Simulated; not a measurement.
**Zr2CO2 MXene, 4 layers (80 atoms): cost and accuracy of settings**

Aim: see how far forces, energy and gap of Zr2CO2 MXene, 4 layers (80 atoms) move when the settings change, and what each change costs. A setting counts as converged where the r.m.s. difference of forces stays under 1 % of the r.m.s. force.

Calculated with an electronic-structure code; Kohn-Sham DFT, PBE+D4, PAW (set soft_2), plane waves.

Report form: the programs' logs are mostly left out.

## Step 1: The structure

The cell holds 80 atoms: 16 C, 32 Zr and 32 O. Its edges and angles: a = 6.752 Å, b = 6.752 Å, c = 40.780 Å, α = 90.0°, β = 90.0°, γ = 120.0°. It derives from Zr2CO2 (Zr2CO2 MXene). 4 layers of Zr2CO2 MXene (a = 3.31 Å), 2 x 2 cells, biaxial strain +2 %, every second layer slid by 0.833 of a1 + 2 a2; facing planes 2.84, 2.72, 2.82 Å apart; 14 Å of vacuum. Regions: layer 1, 20 atoms (4 C, 8 Zr and 8 O); layer 2, 20 atoms (4 C, 8 Zr and 8 O); layer 3, 20 atoms (4 C, 8 Zr and 8 O); layer 4, 20 atoms (4 C, 8 Zr and 8 O). Vacuum lies along c.

What the set-up can't give: The cell is under 6 Å thick along two periodic directions, so every atom has periodic images of itself close by, which move with it. Beside vacuum, support functions can miss their usual error bounds without a warning.

## Step 2: Plane-wave single point

This run is the reference for what follows, at a cutoff of 420 eV.

input.yaml reads:

```yaml
crystal:
  lattice:
    - [6.7524, 0.0, 0.0]
    - [-3.3762, 5.84775, 0.0]
    - [0.0, 0.0, 40.78]
  atoms:
    - { symbol: C, position: [0.00404, 0.00017, 0.22835] }
    - { symbol: Zr, position: [0.16704, 0.33497, 0.26193] }
    - { symbol: Zr, position: [0.33202, 0.1635, 0.19448] }
    - { symbol: O, position: [0.33551, 0.16654, 0.28419] }
    - { symbol: O, position: [0.16881, 0.33586, 0.17151] }
    - { symbol: C, position: [0.00351, 0.50165, 0.2282] }
    - { symbol: Zr, position: [0.16715, 0.83519, 0.26144] }
    - { symbol: Zr, position: [0.33121, 0.66489, 0.19415] }
[... 68 atom lines left out ...]
    - { symbol: Zr, position: [0.08448, 0.66768, 0.80599] }
    - { symbol: Zr, position: [0.253, 0.50259, 0.73823] }
    - { symbol: O, position: [0.25314, 0.50277, 0.82837] }
    - { symbol: O, position: [0.08331, 0.66641, 0.71548] }
kpoints:
  mp_grid: { grid: [2, 2, 1] }
hamiltonian:
  xc: pbe
  dispersion: d4
scf:
  occupations: { method: fermi_dirac, width: 0.025 }
output:
  forces: true
  populations: true
  dos:
    method: { smearing: { sigma: 0.15 } }
    de: 0.1
    projected:
      site_lists:
        C: [C]
        O: [O]
        Zr: [Zr]
        layer_1: [0, 1, 2, 3, 4, 5, 6, 7, 8, 9, 10, 11, 12, 13, 14, 15, 16, 17, 18, 19]
        layer_2: [20, 21, 22, 23, 24, 25, 26, 27, 28, 29, 30, 31, 32, 33, 34, 35, 36, 37, 38, 39]
        layer_3: [40, 41, 42, 43, 44, 45, 46, 47, 48, 49, 50, 51, 52, 53, 54, 55, 56, 57, 58, 59]
        layer_4: [60, 61, 62, 63, 64, 65, 66, 67, 68, 69, 70, 71, 72, 73, 74, 75, 76, 77, 78, 79]
  eigenvalues: true
  write_density: true
  write_potential: true
  volumetric_format: npy
```

Run with:

```console
$ dft run input.yaml --threads 4 --pin off --max-ram 8192MiB --backend cpu --events-out ev --progress --plain --runs-dir out
```

The job ended after 3.2 min (4 threads of Arm Neoverse V1, shared host; peak memory 6.5 GiB; 13 min of CPU time).

The program notes that it cut back its work space to fit the memory limit and the exchange-correlation potential is rough where the density is thin.

The run gave:

```
free energy                                      : -156165.1614 eV
free energy per atom                             : -1952.0645 eV/atom
SCF cycles                                       : 12
r.m.s. force component                           : 0.4222 eV/Å
longest force                                    : 1.284 eV/Å
Fermi energy                                     : 6.445 eV
gap (highest filled to lowest empty level) : 0.8014 eV
potential in mid-vacuum, over the Fermi level    : 5.014 eV
potential 4.5 Å over the upper face              : 4.999 eV
potential 4.5 Å under the lower face             : 5.032 eV
spilling of the projection                       : 0.004099
```

The r.m.s. force component of 0.42 eV/Å sets the scale for the differences below.

## Step 3: Support functions medium

With localised support functions most steps grow linearly with size, though the diagonalisation grows faster unless the density matrix is cut; this run measures error and cost at this size. Besides, the program derives a nominal cutoff of 464 eV for this run, against the reference's 420.

This step: Kohn-Sham DFT, PBE+D4, PAW (set soft_2), localised support functions (medium).

input.yaml, the sections that differ from step 2:

```yaml
scf:
  occupations: { method: fermi_dirac, width: 0.025 }
  eigensolver: { kind: { support_functions: { accuracy: medium } } }
  mixing: { beta: 0.2 }
  max_iter: 150
output:
  forces: true
  eigenvalues: true
# crystal, kpoints, hamiltonian: as in step 2
```

Run time: 9.3 min. Hardware: 4 threads; peak memory 6.3 GiB.

The program notes that the band table was not solved further than the SCF left it and it switched symmetry off.

Keys that differ from the reference: support_functions.accuracy = "medium", scf.max_iter = 150 and scf.mixing.beta = 0.2.

Forces differ from the reference by 0.83 meV/Å r.m.s., 0.20 % of their size, well within a tolerance of 1 %; the energy by -3.7 meV/atom. It took 9.3 min and 19 cycles; the reference's time can't be set against it, since the two runs asked for unlike analyses.

## Step 4: Cutoff 300 eV

The basis is cut, and this run measures the price in accuracy. It goes from 420 to 300 eV.

This step: Kohn-Sham DFT, PBE+D4, PAW (set soft_2), plane waves.

input.yaml, the sections that differ from step 3:

```yaml
scf:
  occupations: { method: fermi_dirac, width: 0.025 }
output:
  forces: true
  populations: intrinsic
  dos:
    method: { smearing: { sigma: 0.1 } }
    de: 0.1
    projected:
      site_lists:
        C: [C]
        O: [O]
        Zr: [Zr]
        layer_1: [0, 1, 2, 3, 4, 5, 6, 7, 8, 9, 10, 11, 12, 13, 14, 15, 16, 17, 18, 19]
        layer_2: [20, 21, 22, 23, 24, 25, 26, 27, 28, 29, 30, 31, 32, 33, 34, 35, 36, 37, 38, 39]
        layer_3: [40, 41, 42, 43, 44, 45, 46, 47, 48, 49, 50, 51, 52, 53, 54, 55, 56, 57, 58, 59]
        layer_4: [60, 61, 62, 63, 64, 65, 66, 67, 68, 69, 70, 71, 72, 73, 74, 75, 76, 77, 78, 79]
  eigenvalues: true
basis:
  ecutwfc: "300 eV"
# crystal, kpoints, hamiltonian: as in step 3
```

Elapsed: 2 min, on 4 threads; peak memory 6.2 GiB.

The program notes that the cutoff lies under the one recommended for these potentials.

Forces differ from the reference by 27 meV/Å r.m.s., 6.5 % of their size, far over a tolerance of 1 %; the energy by +224 meV/atom and the gap by +0.0072 eV. The setting is coarser than the default on purpose.

## Step 5: Functional LDA (no dispersion)

LDA has no gradient correction and tends to overbind. Besides, the dispersion term is dropped.

This step: Kohn-Sham DFT, LDA, PAW (set soft_2), plane waves.

input.yaml, as its differences from that of step 4:

```diff
@@ -10,4 +10,3 @@
 hamiltonian:
-  xc: pbe
-  dispersion: d4
+  xc: lda
 scf:
@@ -30,3 +29 @@
   eigenvalues: true
-basis:
-  ecutwfc: "300 eV"
```

Elapsed: 3.1 min, on 4 threads; peak memory 6.5 GiB.

Keys that differ from the reference: hamiltonian.dispersion removed and hamiltonian.xc = "lda".

Forces differ from the reference by 176 meV/Å r.m.s., 42 % of their size; the gap by -0.064 eV.

## Step 6: Γ point alone

Dropping to Γ tests how far the cell itself samples the zone.

This step: Kohn-Sham DFT, PBE+D4, PAW (set soft_2), plane waves.

input.yaml, as its differences from that of step 5:

```diff
@@ -8,5 +8,6 @@
 kpoints:
-  mp_grid: { grid: [2, 2, 1] }
+  mp_grid: { grid: [1, 1, 1] }
 hamiltonian:
-  xc: lda
+  xc: pbe
+  dispersion: d4
 scf:
@@ -15,5 +16,5 @@
   forces: true
-  populations: intrinsic
+  populations: true
   dos:
-    method: { smearing: { sigma: 0.1 } }
+    method: { smearing: { sigma: 0.15 } }
     de: 0.1
```

It took 34 s on 4 threads; peak memory 2.1 GiB; 2.1 min of CPU time.

Forces differ from the reference by 175 meV/Å r.m.s., 42 % of their size, far over a tolerance of 1 %; the energy by +224 meV/atom and the gap by -0.28 eV. The setting is coarser than the default on purpose.

## Step 7: Cost against change

Each row is set against the plane-wave reference (Kohn-Sham DFT, PBE+D4, PAW (set soft_2), plane waves; r.m.s. force component 0.422 eV/Å). Energies are set beside the reference only for runs with its functional, potentials and electron count. Times are for 4 threads of Arm Neoverse V1, shared host. The reference's time includes the DOS and grids, which some other runs skip.

```tsv
run	Δ force, r.m.s. (meV/Å)	share of r.m.s. force (%)	Δ energy (meV/atom)	Δ gap (eV)	cycles	time	host memory (GiB)
reference	-	-	-	-	12	3.2 min	6.5
support functions medium	0.833	0.197	-3.71	5.0e-4	19	9.3 min	6.3
cutoff 300 eV	27.2	6.45	224	0.0072	12	2 min	6.2
functional LDA (no dispersion)	176	41.6	-	-0.0643	12	3.1 min	6.5
Γ point alone	175	41.5	224	-0.280	13	34 s	2.1
```

## Step 8: What the reference run shows

With the settings judged, the reference run is read for its physics.

Length of the force by element:

```tsv
element	coordination	atoms	mean length of the force (eV/Å)	spread	least	most
C	all	16	0.213	0.108	0.0713	0.478
O	all	32	0.709	0.130	0.426	0.942
Zr	all	32	0.861	0.219	0.532	1.28
```

Löwdin charges by element (they lack the spilled electrons, 0.033 e an atom on average):

```tsv
element	coordination	atoms	mean charge (e)	spread	least	most
C	all	16	-0.925	0.0014	-0.927	-0.922
O	all	32	-0.651	0.0036	-0.657	-0.642
Zr	all	32	1.20	0.0055	1.19	1.21
```

By region:

```tsv
region	atoms	mean length of the force (eV/Å)
layer 1	20	0.634
layer 2	20	0.567
layer 3	20	0.815
layer 4	20	0.666
```

States in the cell by windows of 1 eV, zero at the Fermi level; the larger projections on atomic orbitals stand beside the total:

```tsv
from (eV)	to (eV)	total	Zr d	O p	layer 4	layer 1	layer 3	layer 2
-18	-17	27.6	2.8	0.1	5.3	7.0	6.8	8.4
-17	-11	0.0	0.0	0.0	0.0	0.0	0.0	0.0
-11	-10	2.9	0.3	0.1	1.1	0.4	1.2	0.2
-10	-9	29.1	6.4	0.3	6.9	7.5	6.8	7.8
-9	-7	0.0	0.0	0.0	0.0	0.0	0.0	0.0
-7	-6	0.4	0.1	0.2	0.1	0.0	0.1	0.0
-6	-5	36.8	10.0	21.1	9.8	8.4	9.8	8.6
-5	-4	117.1	26.5	79.2	29.3	29.7	28.7	28.9
-4	-3	40.9	5.1	29.5	9.5	10.3	10.0	10.5
-3	-2	47.0	13.3	12.4	11.8	11.6	11.8	11.3
-2	-1	41.8	9.1	10.3	9.9	10.4	9.9	11.0
-1	0	4.1	0.5	1.1	1.0	1.0	1.0	1.0
0	1	17.3	12.4	3.9	4.4	4.2	4.4	3.8
1	2	18.9	15.3	2.0	4.4	4.6	4.5	4.9
2	3	54.3	44.8	3.4	13.9	13.3	13.6	12.8
```

Between -26 and -18 eV lie 36 more states.

The stored curve holds about 384 of the 640 electrons; the rest, give or take the few that broadening carries across the Fermi level, lie in deeper levels below its range.

The levels nearest the highest filled one (over half full), pooled over k-points and spins:

```tsv
level less the highest filled one (eV)	occupation
-0.179	2
-0.156	2
-0.0975	2
-0.0761	2
-0.0202	2
0	2
0.801	0
0.830	0
0.849	0
0.895	0
0.92	0
0.937	0
```

Planar average of the electrostatic potential energy along the normal, with the Fermi level as zero, after a running mean with a triangular window 4 Å wide at its base:

```tsv
height (Å)	potential energy (eV)
0.0	5.02
1.1	5.02
2.3	5.03
3.5	5.04
4.7	4.82
5.8	1.82
6.9	-5.69
8.1	-10.03
9.3	-9.29
10.5	-10.02
11.6	-5.95
12.7	0.38
13.9	-2.36
15.2	-9.43
16.3	-9.34
17.4	-9.57
18.5	-8.68
19.7	-2.02
21.0	-1.18
22.1	-7.98
23.2	-9.96
24.4	-9.54
25.5	-9.85
26.8	-3.30
27.9	0.62
29.0	-5.03
30.2	-9.99
31.3	-9.42
32.6	-10.12
33.7	-6.64
34.8	1.01
36.0	4.63
37.1	4.98
38.4	5.00
39.5	5.01
40.6	5.02
```

Electrostatic potential energy in the ca plane at fractional y = 0.000, with atoms of C and Zr and O within 0.2 Å of it. With pseudopotentials it is smooth inside the atoms' cores, unlike the true potential.

Values in eV, 10 rows by 16 columns, each cell a mean:
```
 11  11  11  11  11  11  10   7   3 -23   5   8  11  11   6   0
 11  11  11  11  11  11  10   2   2   6   0   4  10  10  -7 -38
 11  11  11  11  11  11   9  -2  -3   6  -5   1  10   9 -16 -48
 11  11  11  11  11  11  10   4   3   3   2   5  10  10   0 -22
 11  11  11  11  11  11  10   8   1 -36   5   8  11  11   8   5
 11  11  11  11  11  11  10   7   3 -25   5   8  11  11   6   0
 11  11  11  11  11  11   9   2   1   6   0   4  10  10  -7 -37
 11  11  11  11  11  11   9  -2  -3   5  -5   1  10   9 -16 -48
 11  11  11  11  11  11  10   4   3   2   2   5  10  10  -1 -23
 11  11  11  11  11  11  10   8   1 -38   5   8  11  11   8   5
```
Columns run along c (16.0 Å, from fractional 0.00 to 0.39 of the cell; values clipped at the 3rd and 97th percentile), rows up along a (6.8 Å). Atoms in or near the plane, at fractional coordinates: C at (0.23, 0.00), C at (0.23, 0.50), Zr at (0.38, 0.75), Zr at (0.38, 0.25).

Valence density in the ca plane at fractional y = 0.000, with atoms of C and Zr and O within 0.2 Å of it. It is the smooth field of the valence electrons, not physical close to the nuclei.

Values in e/Å³, 10 rows by 16 columns, each cell a mean:
```
0.3 0.3 0.3 0.4 0.3 0.1 0.0 0.1 0.2 1.0 0.9 0.2 0.0 0.0 0.1 0.3
1.1 2.5 0.3 0.2 1.5 1.0 0.0 0.2 0.3 0.3 0.3 0.3 0.2 0.0 0.1 1.7
1.8 3.4 0.4 0.2 3.5 2.6 0.1 0.3 0.5 0.2 0.2 0.5 0.3 0.0 0.1 2.6
0.6 1.3 0.3 0.2 0.8 0.6 0.0 0.1 0.2 0.5 0.4 0.2 0.1 0.0 0.1 1.0
0.3 0.2 0.4 0.4 0.3 0.1 0.0 0.0 0.2 1.2 1.1 0.2 0.0 0.0 0.1 0.3
0.3 0.3 0.3 0.4 0.3 0.1 0.0 0.1 0.2 1.0 0.9 0.2 0.1 0.0 0.1 0.3
1.1 2.4 0.3 0.2 1.5 1.1 0.1 0.2 0.3 0.3 0.3 0.3 0.2 0.0 0.1 1.7
1.9 3.4 0.4 0.2 3.4 2.6 0.1 0.3 0.5 0.2 0.2 0.5 0.3 0.0 0.1 2.7
0.6 1.4 0.3 0.2 0.8 0.5 0.0 0.1 0.2 0.5 0.4 0.2 0.1 0.0 0.1 1.1
0.3 0.2 0.4 0.4 0.3 0.1 0.0 0.0 0.2 1.1 1.1 0.2 0.0 0.0 0.2 0.3
```
Columns run along c (16.0 Å, from fractional 0.35 to 0.74 of the cell), rows up along a (6.8 Å). Atoms in or near the plane, at fractional coordinates: Zr at (0.38, 0.75), O at (0.47, 0.75), Zr at (0.38, 0.25), O at (0.47, 0.25), C at (0.59, 0.00), C at (0.59, 0.50), Zr at (0.74, 0.75), Zr at (0.74, 0.25).

Mean Löwdin charges: C -0.92, O -0.65, Zr +1.20 e (they miss 0.41 % of the electrons, so they add up to more than the cell's charge). The potential stands 5.40 eV above the highest filled level over the upper face and 5.43 eV under the lower one, a reading of the ionisation potential at this level on the run's k-points, but a rough one: there is no dipole correction, and the values are taken inside the vacuum, not at the faces.

## Step 9: Distances and neighbours

Bonds and neighbours are counted at the geometry of the runs.

Normalised to the volume that the atoms fill. Pair distribution functions g(r), in bins of 0.2 Å:

```tsv
r (Å)	total	O-O	O-Zr	O-C	Zr-Zr	Zr-C	C-C
2.10	2.88	0.00	9.00	0.00	0.00	0.00	0.00
2.30	2.19	0.00	0.09	0.00	0.00	13.50	0.00
2.50	0.24	0.00	0.00	0.00	0.00	1.50	0.00
2.70	0.00	0.00	0.00	0.00	0.00	0.00	0.00
2.90	0.28	0.43	0.00	1.30	0.00	0.00	0.00
3.10	1.28	0.00	0.00	8.00	0.00	0.00	0.00
3.30	3.60	8.30	0.00	0.00	11.00	0.00	13.10
3.50	0.18	0.45	0.00	0.00	0.23	0.00	1.81
3.70	0.50	0.51	1.29	0.00	0.00	0.00	0.00
3.90	0.46	0.00	1.45	0.00	0.00	0.00	0.00
4.10	1.47	0.85	1.67	0.00	0.00	4.97	0.00
4.30	0.00	0.00	0.00	0.00	0.00	0.00	0.00
4.50	1.05	0.36	1.03	4.14	0.00	0.00	0.00
4.70	0.34	0.00	0.00	0.00	2.14	0.00	0.00
4.90	1.09	1.03	2.71	0.00	0.33	0.00	0.00
5.10	0.64	0.94	1.51	0.03	0.00	0.00	0.00
5.30	2.34	1.01	3.09	0.99	0.49	5.95	0.00
5.50	0.10	0.11	0.14	0.00	0.24	0.00	0.00
5.70	1.19	0.21	0.52	6.21	0.00	0.00	0.00
5.90	1.56	2.71	0.00	0.39	5.40	0.00	4.96
6.10	0.35	1.33	0.28	0.07	0.00	0.19	0.00
6.30	0.30	0.00	0.00	0.66	0.53	0.72	0.00
6.50	0.24	0.17	0.40	0.00	0.17	0.34	0.00
6.70	1.32	2.47	0.48	1.27	2.00	0.62	3.69
6.90	1.05	1.92	2.10	0.00	0.15	0.30	0.00
7.10	1.38	0.00	2.23	0.56	0.28	3.31	0.00
7.30	0.51	0.31	0.29	1.89	0.10	0.26	0.26
7.50	0.90	0.27	0.23	1.73	2.02	1.00	0.51
```

Bonds by pair of elements; cutoffs follow the first minimum of g(r), held within bounds set by covalent radii, and pairs that aren't listed don't count as bonded:

```tsv
pair A-B	cutoff (Å)	bonds	mean length (Å)	spread (Å)	shortest (Å)	B about A	A about B
O-Zr	2.82	96	2.16	0.015	2.12	3	3
Zr-C	2.81	96	2.38	0.015	2.35	3	6
```

How many atoms have how many bonded neighbours:

```tsv
element	mean	3	6
C	6	0	16
O	3	32	0
Zr	6	0	32
```

Bond angles, per cent of each kind in bins of 5°:

```tsv
angle (°)	C-Zr-O	Zr-C-Zr	C-Zr-C	O-Zr-O	Zr-O-Zr
80–85	66.7	0.0	0.0	0.0	0.0
85–90	0.0	38.8	33.3	0.0	0.0
90–95	0.0	41.2	66.7	0.0	0.0
95–100	0.0	0.0	0.0	0.0	0.0
100–105	0.0	0.0	0.0	100.0	100.0
105–110	0.0	0.0	0.0	0.0	0.0
110–115	0.0	0.0	0.0	0.0	0.0
115–120	0.0	0.0	0.0	0.0	0.0
120–125	0.0	0.0	0.0	0.0	0.0
125–130	0.0	0.0	0.0	0.0	0.0
130–135	0.0	0.0	0.0	0.0	0.0
135–140	0.0	0.0	0.0	0.0	0.0
140–145	0.0	0.0	0.0	0.0	0.0
145–150	0.0	0.0	0.0	0.0	0.0
150–155	0.0	0.0	0.0	0.0	0.0
155–160	0.0	0.0	0.0	0.0	0.0
160–165	0.0	0.0	0.0	0.0	0.0
165–170	9.4	0.0	0.0	0.0	0.0
170–175	24.0	0.0	0.0	0.0	0.0
175–180	0.0	20.0	0.0	0.0	0.0
```

Bond angles (no mean is given where the spread exceeds 20°):

```tsv
angle	count	mean (°)	spread (°)
C-Zr-O	288	-	-
Zr-C-Zr	240	-	-
C-Zr-C	96	90.3	0.5
O-Zr-O	96	103	0.6
Zr-O-Zr	96	103	0.6
```

With the cutoffs above, all C atoms have 6, all O atoms have 3 and all Zr atoms have 6 bonded neighbours.

The surroundings of Zr52, which bears the longest force, nearest first, numbered as they follow in the input and with coordinates relative to it.

```tsv
atom	x	y	z	distance (Å)	bonds	Löwdin charge (e)	Fx	Fy	Fz (eV/Å)
Zr52	0.00	0.00	0.00	0.00	6	1.19	0.31	-0.16	1.24
O44	-1.66	-0.97	0.95	2.15	3	-0.65	-0.09	-0.02	-0.80
O59	0.02	1.95	0.95	2.16	3	-0.65	-0.09	0.03	-0.75
O54	1.71	-0.96	0.94	2.17	3	-0.65	-0.05	-0.09	-0.75
C51	0.03	-1.95	-1.35	2.37	6	-0.92	-0.12	-0.07	-0.15
C56	-1.68	0.99	-1.35	2.37	6	-0.92	-0.02	-0.09	-0.01
C46	1.70	0.97	-1.35	2.38	6	-0.92	0.13	0.03	-0.03
Zr43	-1.68	-0.98	-2.70	3.33	6	1.19	-0.03	-0.17	-1.25
Zr58	0.00	1.94	-2.72	3.34	6	1.19	0.37	-0.03	-1.04
Zr53	1.70	-0.99	-2.71	3.35	6	1.19	-0.01	0.22	-0.94
```

The column of bonds counts only the pairs O-Zr within 2.82 Å, Zr-C within 2.81 Å; other neighbours, such as metal atoms beside each other in a compound, aren't counted, and periodic images can show an atom twice.

## Step 10: Summary of results

```json
{"free energy per atom": "-1952.0645 eV/atom", "r.m.s. force component": "0.4222 eV/Å", "gap (highest filled to lowest empty level)": "0.8014 eV", "potential in mid-vacuum, over the Fermi level": "5.014 eV", "wall time of the 5 DFT runs": "18 min"}
```

In words: No finished run tests a higher cutoff or a denser k-mesh on its own, so convergence there is open. Of the numerical variants, support functions medium (0.20 %) stays within 1 % of the reference; cutoff 300 eV (6.5 %) and Γ point alone (42 %) lie over 1 %. The change to functional LDA (no dispersion) moves the forces by 176 meV/Å r.m.s. (42 %). At 80 atoms the run with support functions medium takes roughly 2.8 times the time of plane waves (whose run also made extra analyses, so the like-for-like ratio is larger), in 19 SCF cycles against 12. In energy the support functions at preset levels lie below plane waves at 420 eV. Their grid holds more waves than that cutoff, so part of the difference is likely the reference's own basis error.

The highest filled and lowest empty levels differ by 0.801 eV on the run's k-points; the mesh holds the band edges only if they fold onto it, so the gap at this level can be narrower or closed, while semilocal functionals tend to narrow gaps against experiment. The potential stands 5.40 eV above the highest filled level over the upper face and 5.43 eV under the lower one, a reading of the ionisation potential at this level on the run's k-points, but a rough one: there is no dipole correction, and the values are taken inside the vacuum, not at the faces. With the cutoffs above, all C atoms have 6, all O atoms have 3 and all Zr atoms have 6 bonded neighbours.

**Limits.** The geometry was built by rule and isn't relaxed at this level: its force components are 0.42 eV/Å r.m.s.

[Logs are printed without paths, hosts, clocks, repeated set-up lines and the standing remarks that a program may print on its own settings, such as how far it seeks lower states.]

[Hosts, paths, dates, database ids (printed as entryN), source tags and the programs' standing remarks are cut or masked in the printed files.]
